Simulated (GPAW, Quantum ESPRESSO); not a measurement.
## Near-edge structure at the O K edge of LaGaO3 (Pm-3m)

Do two independent programs agree on the O K edge of LaGaO3 (Pm-3m)? The same cell and functional are run with XSpectra and with GPAW.

Method: core-hole supercells, plane-wave PAW LDA, without spin-orbit coupling (first program; GPAW 26.7.0 follows as the second), in Quantum ESPRESSO 7.5.

**1. Starting point**

The structure is cubic, space group Pm-3m (No. 221). The conventional cell has a = 3.913 Å, b = 3.913 Å, c = 3.913 Å, α = 90.00°, β = 90.00°, γ = 90.00°. Nearest to La lie 12 O at 2.77 Å. Nearest to Ga lie 6 O at 1.96 Å. O has 2 Ga at 1.96 Å and 4 La at 2.77 Å nearest. Farther neighbours and most contacts between anions are not listed.

Coordinates:

```cif
data_structure
_symmetry_space_group_name_H-M 'P 1'
_symmetry_Int_Tables_number 1
_cell_length_a 3.9135
_cell_length_b 3.9135
_cell_length_c 3.9135
_cell_angle_alpha 90.000
_cell_angle_beta 90.000
_cell_angle_gamma 90.000
_cell_volume 59.94
loop_
_atom_site_label
_atom_site_type_symbol
_atom_site_fract_x
_atom_site_fract_y
_atom_site_fract_z
_atom_site_occupancy
La1 La 0.50000 0.50000 0.50000 1
Ga2 Ga 0.00000 0.00000 0.00000 1
O3 O 0.50000 0.00000 0.00000 1
O4 O 0.00000 0.00000 0.50000 1
O5 O 0.00000 0.50000 0.00000 1
```

**2. The field without a hole (Quantum ESPRESSO)**

A plain self-consistent run shows whether there is a gap, which decides the set-up of the core-hole run.

The PAW data sets are made with ld1.x, with reconstruction data.

Input file scf.in:

```
&control
   calculation='scf', prefix='x', pseudo_dir='../pp', outdir='tmp', tprnfor=.true.
/
&system
   ibrav=0, nat=5, ntyp=4, nbnd=26
   ecutwfc=75, ecutrho=560
   occupations='smearing', smearing='mv', degauss=0.015
/
&electrons
   conv_thr=5.0e-08, electron_maxstep=120
   mixing_beta=0.5
/
ATOMIC_SPECIES
La 1.0 La.lda-spfn-kjpaw.UPF
Ga 1.0 Ga.lda-dnl-kjpaw.UPF
O3 1.0 O.lda-n-kjpaw.UPF
O 1.0 O.lda-n-kjpaw.UPF
CELL_PARAMETERS angstrom
  3.91345600 0.00000000 0.00000000
  0.00000000 3.91345600 0.00000000
  0.00000000 0.00000000 3.91345600
ATOMIC_POSITIONS crystal
La   0.50000000 0.50000000 0.50000000
Ga   0.00000000 0.00000000 0.00000000
O3   0.50000000 0.00000000 0.00000000
O    0.00000000 0.00000000 0.50000000
O    0.00000000 0.50000000 0.00000000
K_POINTS automatic
7 7 7 0 0 0
```

Started as:

```sh
OMP_NUM_THREADS=1 mpirun --oversubscribe --bind-to none -np 4 pw.x -nk 4 -in scf.in > scf.out
```

Log:

```text
     [... banner and references ...]
using ibrav=0 with symmetry is DISCOURAGED, use correct ibrav instead

     G-vector sticks info
     --------------------

     Using Slab Decomposition

     bravais-lattice index     =            0
     lattice parameter (alat)  =       7.3954  a.u.
     unit-cell volume          =     404.4622 (a.u.)^3
     number of atoms/cell      =            5
     number of atomic types    =            4
     number of electrons       =        42.00
     number of Kohn-Sham states=           26
     kinetic-energy cutoff     =      75.0000  Ry
     charge density cutoff     =     560.0000  Ry
     scf convergence threshold =      5.0E-08
     mixing beta               =       0.5000
     number of iterations used =            8  plain     mixing
     Exchange-correlation= SLA  PZ   NOGX NOGC
                           (   1   1   0   0   0   0   0)

     celldm(1)=   7.395360  celldm(2)=   0.000000  celldm(3)=   0.000000
     celldm(4)=   0.000000  celldm(5)=   0.000000  celldm(6)=   0.000000

     crystal axes: (cart. coord. in units of alat)
               a(1) = (   1.000000   0.000000   0.000000 )
               a(2) = (   0.000000   1.000000   0.000000 )
               a(3) = (   0.000000   0.000000   1.000000 )

     reciprocal axes: (cart. coord. in units 2 pi/alat)
               b(1) = (  1.000000  0.000000  0.000000 )
               b(2) = (  0.000000  1.000000  0.000000 )
               b(3) = (  0.000000  0.000000  1.000000 )

     PseudoPot. #1 for La:     Pseudo is Projector augmented-wave + core cor, Zval = 11.0

     PseudoPot. #2 for Ga:     Pseudo is Projector augmented-wave + core cor, Zval = 13.0

     ../pp/O.lda-n-kjpaw.UPF
     Pseudo is Projector augmented-wave + core cor, Zval =  6.0
     Shape of augmentation charge: PSQ
     Using radial grid of 1095 points,  4 beta functions with:
                l(1) =   0
                l(2) =   0
                l(3) =   1
                l(4) =   1
     Q(r) pseudized with 0 coefficients

     ../pp/O.lda-n-kjpaw.UPF
     Pseudo is Projector augmented-wave + core cor, Zval =  6.0
     Shape of augmentation charge: PSQ
     Using radial grid of 1095 points,  4 beta functions with:
                l(1) =   0
                l(2) =   0
                l(3) =   1
                l(4) =   1
     Q(r) pseudized with 0 coefficients

     atomic species   valence    mass     pseudopotential
     La               11.00     1.00000     La( 1.00)
     Ga               13.00     1.00000     Ga( 1.00)
     O3                6.00     1.00000     O ( 1.00)
     O                 6.00     1.00000     O ( 1.00)

     16 Sym. Ops., with inversion, found

   Cartesian axes

     site n.     atom                  positions (alat units)
         1        La     tau(   1) = (   0.5000000   0.5000000   0.5000000  )
         2        Ga     tau(   2) = (   0.0000000   0.0000000   0.0000000  )
         3        O3     tau(   3) = (   0.5000000   0.0000000   0.0000000  )
         4        O      tau(   4) = (   0.0000000   0.0000000   0.5000000  )
         5        O      tau(   5) = (   0.0000000   0.5000000   0.0000000  )

     number of k points=    40  Marzari-Vanderbilt smearing, width (Ry)=  0.0150
                       cart. coord. in units 2pi/alat
        k(    1) = (   0.0000000   0.0000000   0.0000000), wk =   0.0058309
        k(    2) = (   0.0000000   0.0000000   0.1428571), wk =   0.0233236
        k(    3) = (   0.0000000   0.0000000   0.2857143), wk =   0.0233236
        k(    4) = (   0.0000000   0.0000000   0.4285714), wk =   0.0233236
        k(    5) = (   0.0000000   0.1428571   0.1428571), wk =   0.0233236
[...]
k(   38) = (   0.4285714   0.4285714   0.1428571), wk =   0.0932945
        k(   39) = (   0.4285714   0.2857143   0.2857143), wk =   0.0466472
        k(   40) = (   0.4285714   0.4285714   0.2857143), wk =   0.0932945

[...]
total energy              =    -840.39990947 Ry
     estimated scf accuracy    <       0.40909575 Ry

     iteration #  3     ecut=    75.00 Ry     beta= 0.50
     Davidson diagonalization with overlap
     ethr =  9.74E-04,  avg # of iterations =  2.0

     total energy              =    -840.41308099 Ry
     estimated scf accuracy    <       0.05970048 Ry

     iteration #  4     ecut=    75.00 Ry     beta= 0.50
     Davidson diagonalization with overlap
     ethr =  1.42E-04,  avg # of iterations =  5.2

     total energy              =    -840.46808047 Ry
     estimated scf accuracy    <       0.08937427 Ry

     iteration #  5     ecut=    75.00 Ry     beta= 0.50
     Davidson diagonalization with overlap
     ethr =  1.42E-04,  avg # of iterations =  1.6

     total energy              =    -840.45816301 Ry
     estimated scf accuracy    <       0.03201717 Ry

[...]
c_bands:  1 eigenvalues not converged
[...]
c_bands:  1 eigenvalues not converged
[...]
total energy              =    -840.47293976 Ry
[...]
iteration # 27     ecut=    75.00 Ry     beta= 0.50
     Davidson diagonalization with overlap
     ethr =  1.33E-10,  avg # of iterations =  5.6

     total energy              =    -840.47293966 Ry
     estimated scf accuracy    <       0.00000034 Ry

     iteration # 28     ecut=    75.00 Ry     beta= 0.50
     Davidson diagonalization with overlap
     ethr =  1.33E-10,  avg # of iterations =  5.3

     total energy              =    -840.47293967 Ry
     estimated scf accuracy    <       0.00000005 Ry

     iteration # 29     ecut=    75.00 Ry     beta= 0.50
     Davidson diagonalization with overlap
     ethr =  1.21E-10,  avg # of iterations =  6.0

     End of self-consistent calculation

          k = 0.0000 0.0000 0.0000 (  4385 PWs)   bands (ev):

   -19.7780  -6.7313  -5.3110  -5.3110  -3.2620  -3.2620  -3.2620  -1.4543
    -1.4543  -1.4543  -0.4246  -0.4246   6.5145   6.5145   6.5145   9.6773
     9.6773   9.6773  10.7022  10.7022  10.7022  14.2341  14.2341  14.2841
    15.0772  15.2719

          k = 0.0000 0.0000 0.1429 (  4449 PWs)   bands (ev):

   -19.7670  -6.7660  -5.3822  -5.3030  -3.2448  -3.2448  -3.0968  -1.4540
    -1.4533  -1.4533  -0.6156  -0.4221   6.4963   6.4963   6.6021   9.4209
[...]
15.0579  15.2425

          k = 0.0000 0.0000 0.2857 (  4432 PWs)   bands (ev):

[...]
15.1901  15.1903

          k = 0.0000 0.0000 0.4286 (  4428 PWs)   bands (ev):

[...]
15.1636  15.1636

          k = 0.0000 0.1429 0.1429 (  4435 PWs)   bands (ev):

[...]
15.1807  15.4124

[...]
k = 0.4286 0.4286 0.1429 (  4435 PWs)   bands (ev):

[...]
15.1286  15.1861

          k = 0.4286 0.2857 0.2857 (  4437 PWs)   bands (ev):

[...]
15.0664  15.1805

          k = 0.4286 0.4286 0.2857 (  4463 PWs)   bands (ev):

   -19.6466  -5.8797  -5.5998  -5.3906  -3.5508  -3.3163  -3.1538  -1.7639
    -1.5385  -1.4815  -1.4530  -1.4474   3.3896   8.2008   8.7997   8.8148
     9.5055  10.2200  10.4501  10.7364  10.8787  14.9237  14.9264  15.0244
    15.0875  15.2256

     the Fermi energy is    12.5754 ev

!    total energy              =    -840.47293968 Ry
     total all-electron energy =    -21306.077039 Ry
     estimated scf accuracy    <          1.9E-10 Ry
     smearing contrib. (-TS)   =       0.00000000 Ry
     internal energy E=F+TS    =    -840.47293968 Ry

     The total energy is F=E-TS. E is the sum of the following terms:
     one-electron contribution =    -111.56831671 Ry
     hartree contribution      =      94.94785021 Ry
     xc contribution           =    -137.17306088 Ry
     ewald contribution        =    -237.98673365 Ry
     one-center paw contrib.   =    -448.69267865 Ry

     convergence has been achieved in  29 iterations

     Forces acting on atoms (cartesian axes, Ry/au):

     atom    1 type  1   force =     0.00000000    0.00000000    0.00000000
     atom    2 type  2   force =     0.00000000    0.00000000    0.00000000
     atom    3 type  3   force =     0.00000000    0.00000000    0.00000000
     atom    4 type  4   force =     0.00000000    0.00000000    0.00000000
     atom    5 type  4   force =     0.00000000    0.00000000    0.00000000

     Total force =     0.000000     Total SCF correction =     0.000000

     XML data file, charge density, pseudopotentials, collected wavefunctions

=------------------------------------------------------------------------------=
   JOB DONE.
=------------------------------------------------------------------------------=
```

Run time: 94 s. Hardware: 4 MPI ranks of Arm Neoverse V1, shared host; peak memory 0.34 GiB.

Absorbing atoms carry a label of their own (element plus a letter or digit), as the spectrum program needs them as separate species.

The mesh shows a gap of 3.34 eV, so the hole is first treated in a charged cell, without the excited electron.

**3. Spectrum without a core hole, O atom 3 (Quantum ESPRESSO)**

Without a hole the spectrum is the empty density of states of the right symmetry on the absorber, weighted by matrix elements. It needs only the small cell and serves as the baseline.

The absorber has 2 Ga at 1.96 Å (linear, site symmetry 4/mmm).

Input file xspectra.in:

```
&input_xspectra
   calculation='xanes_dipole', edge='K'
   prefix='x', outdir='tmp', xiabs=3, xe0=12.5637
   xonly_plot=.false., x_save_file='xanes.sav'
   xniter=3000, xcheck_conv=20, xerror=0.005
   xcoordcrys=.false., xepsilon(1)=1, xepsilon(2)=0, xepsilon(3)=0
/
&plot
   xnepoint=413, xemin=-10, xemax=45, terminator=.true., cut_occ_states=.true.
   xgamma=0.4
/
&pseudos
   filecore='../O.wfc'
/
&cut_occ
   cut_desmooth=0.1, cut_stepl=0.05, cut_stepu=0.05, cut_ierror=1e-5
/
6 6 6 0 0 0
```

Started as:

```sh
OMP_NUM_THREADS=1 mpirun --oversubscribe --bind-to none -np 4 xspectra.x -nk 4 -in xspectra.in > xspectra.out
```

Log:

```text
     [... banner and references ...]
Reading input_file

     calculation: xanes_dipole

     xepsilon  [cartesian coordinates]:   1.000000   0.000000   0.000000

     xonly_plot: FALSE
        => complete calculation: Lanczos + spectrum plot

     filecore (core-wavefunction file): ../O.wfc

     main plot parameters:
        cut_occ_states: TRUE
        gamma_mode:  constant
        -> using xgamma [eV]:  0.40
        xemin [eV]: -10.00
        xemax [eV]:  45.00
        xnepoint:  413
        xe0 [eV]:  12.563700 (energy zero read in input file)

[...]
Results of STEP 1 successfully written in x_save_file
     x_save_file name:
     ->  xanes.sav
     x_save_file version:  2

     ... End STEP 1 ...

     ... Begin STEP 2 ...

     The spectrum is calculated using the following parameters:
        xe0 [eV]:   12.5637
        the occupied states are elimintate from the spectrum
        xemin [eV]: -10.00
        xemax [eV]:  45.00
        xnepoint:  413
        constant broadening parameter [eV]:    0.400
        Core level energy [eV]:  -543.1
         (from electron binding energy of neutral atoms in X-ray data booklet)

     Cross-section successfully written in xanes.dat

     ... End STEP 2 ...

                                END JOB XSpectra
```

The job ended after 2 min (4 MPI ranks; peak memory 0.3 GiB).

The O K spectrum, O atom 3, no core hole (energy from the lowest empty level; intensity scaled to a mean of 1 over the first 20 eV; the points at xe0, where the cut of filled states can leave a spike, are interpolated):

| E (eV) | intensity |
| --- | --- |
| -2.0 | 0.05 |
| -1.4 | 0.06 |
| -0.8 | 0.08 |
| -0.2 | 0.14 |
| 0.4 | 0.31 |
| 1.0 | 0.61 |
| 1.6 | 0.59 |
| 2.2 | 0.87 |
| 2.8 | 1.40 |
| 3.4 | 1.65 |
| 4.0 | 2.14 |
| 4.6 | 1.70 |
| 5.2 | 1.01 |
| 5.8 | 0.64 |
| 6.4 | 0.64 |
| 7.0 | 0.74 |
| 7.6 | 0.96 |
| 8.2 | 1.06 |
| 8.8 | 1.47 |
| 9.4 | 1.76 |
| 10.0 | 1.68 |
| 10.6 | 1.40 |
| 11.2 | 1.54 |
| 11.8 | 1.59 |
| 12.4 | 1.47 |
| 13.0 | 1.19 |
| 13.6 | 0.97 |
| 14.2 | 0.58 |
| 14.8 | 0.48 |
| 15.4 | 0.39 |
| 16.0 | 0.35 |
| 16.6 | 0.45 |
| 17.2 | 0.60 |
| 17.8 | 0.64 |
| 18.4 | 0.71 |
| 19.0 | 0.81 |
| 19.6 | 0.76 |
| 20.2 | 0.56 |
| 20.8 | 0.41 |
| 21.4 | 0.44 |
| 22.0 | 0.44 |
| 22.6 | 0.37 |
| 23.2 | 0.36 |
| 23.8 | 0.42 |
| 24.4 | 0.48 |
| 25.0 | 0.59 |
| 25.6 | 0.43 |
| 26.2 | 0.38 |
| 26.8 | 0.39 |
| 27.4 | 0.44 |
| 28.0 | 0.52 |
| 28.6 | 0.70 |
| 29.2 | 0.78 |
| 29.8 | 0.73 |
| 30.4 | 0.79 |
| 31.0 | 0.87 |
| 31.6 | 1.15 |

Main maxima below 24 eV (height): 4.1 eV (2.19), 9.6 eV (1.77), 11.0 eV (1.60), 12.0 eV (1.67), 19.3 eV (0.84) and 21.7 eV (0.47). A K edge sees empty p states on the absorber.

**4. Another broadening**

The final state's lifetime shortens with energy, so measured features broaden above the edge; the saved Lanczos coefficients are redrawn with a width that grows.

Input file xspectra_plot.in:

```
&input_xspectra
   calculation='xanes_dipole', edge='K'
   prefix='x', outdir='tmp', xiabs=3, xe0=12.5637
   xonly_plot=.true., x_save_file='xanes.sav'
   xniter=3000, xcheck_conv=20, xerror=0.005
   xcoordcrys=.false., xepsilon(1)=1, xepsilon(2)=0, xepsilon(3)=0
/
&plot
   xnepoint=413, xemin=-10, xemax=45, terminator=.true., cut_occ_states=.true.
   gamma_mode='variable', gamma_energy(1)=4, gamma_energy(2)=25, gamma_value(1)=0.3, gamma_value(2)=2.5
/
&pseudos
   filecore='../O.wfc'
/
&cut_occ
   cut_desmooth=0.1, cut_stepl=0.05, cut_stepu=0.05, cut_ierror=1e-5
/
6 6 6 0 0 0
```

Started as:

```sh
OMP_NUM_THREADS=1 xspectra.x -in xspectra_plot.in > xspectra_plot.out
```

Log:

```text
     [... banner and references ...]
Reading input_file
     -------------------------------------------------------------------------

     calculation: xanes_dipole

     xonly_plot: TRUE
        => only the spectrum plot

     main plot parameters:
        cut_occ_states: TRUE
        gamma_mode:  variable
        -> first, constant up to point ( 4.00, 0.30) [eV]
        -> then, linear up to point (25.00, 2.50) [eV]
        -> finally, constant up to xemax
        xemin [eV]: -10.00
        xemax [eV]:  45.00
        xnepoint:  413
[...]
xemin [eV]: -10.00
        xemax [eV]:  45.00
        xnepoint:  413
        energy-dependent broadening parameter:
         -> first, constant up to point ( 4.00, 0.30) [eV]
         -> then, linear up to point (25.00, 2.50) [eV]
         -> finally, constant up to xemax
        Core level energy [eV]:  -543.1
         (from electron binding energy of neutral atoms in X-ray data booklet)

     Cross-section successfully written in xanes.dat

     -------------------------------------------------------------------------
                                END JOB XSpectra
     -------------------------------------------------------------------------
[key lines of the parts left out:]
Fermi level [eV]:  10.8932
```

Elapsed: 4.8 s, on 1 MPI rank; peak memory 0.05 GiB.

With a Lorentzian half width 0.3 eV up to 4 eV, rising linearly to 2.5 eV at 25 eV (counted from xe0, 1.7 eV below the zero used here), the maxima are 1.0 eV (0.69), 4.1 eV (2.10) and 9.6 eV (1.48).

**5. Supercell without a hole, the energy reference (Quantum ESPRESSO)**

The photon energy needs a difference of total energies, so the cell and mesh of the coming hole run are first run without a hole.

Input file scf.in:

```
&control
   calculation='scf', prefix='x', pseudo_dir='../pp', outdir='tmp', tprnfor=.true.
/
&system
   ibrav=0, nat=10, ntyp=3, nbnd=46
   ecutwfc=75, ecutrho=560
   occupations='fixed'
/
&electrons
   conv_thr=1.0e-07, electron_maxstep=120
   mixing_beta=0.5
/
ATOMIC_SPECIES
La 1.0 La.lda-spfn-kjpaw.UPF
Ga 1.0 Ga.lda-dnl-kjpaw.UPF
O 1.0 O.lda-n-kjpaw.UPF
CELL_PARAMETERS angstrom
  3.91345600 0.00000000 3.91345600
  0.00000000 3.91345600 3.91345600
  -3.91345600 0.00000000 3.91345600
ATOMIC_POSITIONS crystal
La   0.25000000 0.50000000 0.75000000
La   0.75000000 0.50000000 0.25000000
Ga   0.00000000 0.00000000 0.00000000
Ga   0.50000000 0.00000000 0.50000000
O    0.25000000 0.00000000 0.75000000
O    0.75000000 0.00000000 0.25000000
O    0.25000000 0.00000000 0.25000000
O    0.75000000 0.00000000 0.75000000
O    0.75000000 0.50000000 0.75000000
O    0.25000000 0.50000000 0.25000000
K_POINTS automatic
5 5 5 0 0 0
```

Started as:

```sh
OMP_NUM_THREADS=1 mpirun --oversubscribe --bind-to none -np 4 pw.x -nk 4 -in scf.in > scf.out
```

Log:

```text
     [... banner and references ...]
[banner, memory and clock lines left out]
Found identity + ( -0.5000  0.0000  0.5000) symmetry
     This is a supercell, fractional translations are disabled
     using ibrav=0 with symmetry is DISCOURAGED, use correct ibrav instead

     G-vector sticks info

     bravais-lattice index     =            0
     lattice parameter (alat)  =      10.4586  a.u.
     unit-cell volume          =     808.9245 (a.u.)^3
     number of atoms/cell      =           10
[...]
atom    2 type  1   force =    -0.00000000    0.00000000   -0.00000000
     atom    3 type  2   force =     0.00000000    0.00000000    0.00000000
[...]
atom    9 type  3   force =     0.00000000    0.00000008    0.00000000
     atom   10 type  3   force =     0.00000000   -0.00000008    0.00000000

     Total force =     0.000000     Total SCF correction =     0.000007
     SCF correction compared to forces is large: reduce conv_thr to get better values

     XML data file, charge density, pseudopotentials, collected wavefunctions
[key lines of the parts left out:]
!    total energy              =   -1680.94587443 Ry
convergence has been achieved in  37 iterations
```

The job ended after 3.1 min (4 MPI ranks; peak memory 0.61 GiB; 12 min of CPU time).

Reference energy: -579767.892 eV with the cores included.

[end of part 1 of 4]

[Banner, clock and machine lines of the logs are left out without a mark of their own.]

[Logs are printed without paths, hosts, clocks, repeated set-up lines and the standing remarks that a program may print on its own settings, such as how far it seeks lower states.]

[Hosts, paths, dates, database ids (printed as entryN), source tags and the programs' standing remarks are cut or masked in the printed files.]

[Lists of maxima count a maximum above −3 eV only where it reaches 4 % of the highest in the window and stands out from its surroundings by 2 % of it (1.5 % where it reaches 55 %); shoulders and weaker maxima are passed over, and of the rest the first, up to two pre-edge ones and the few strongest are named.]
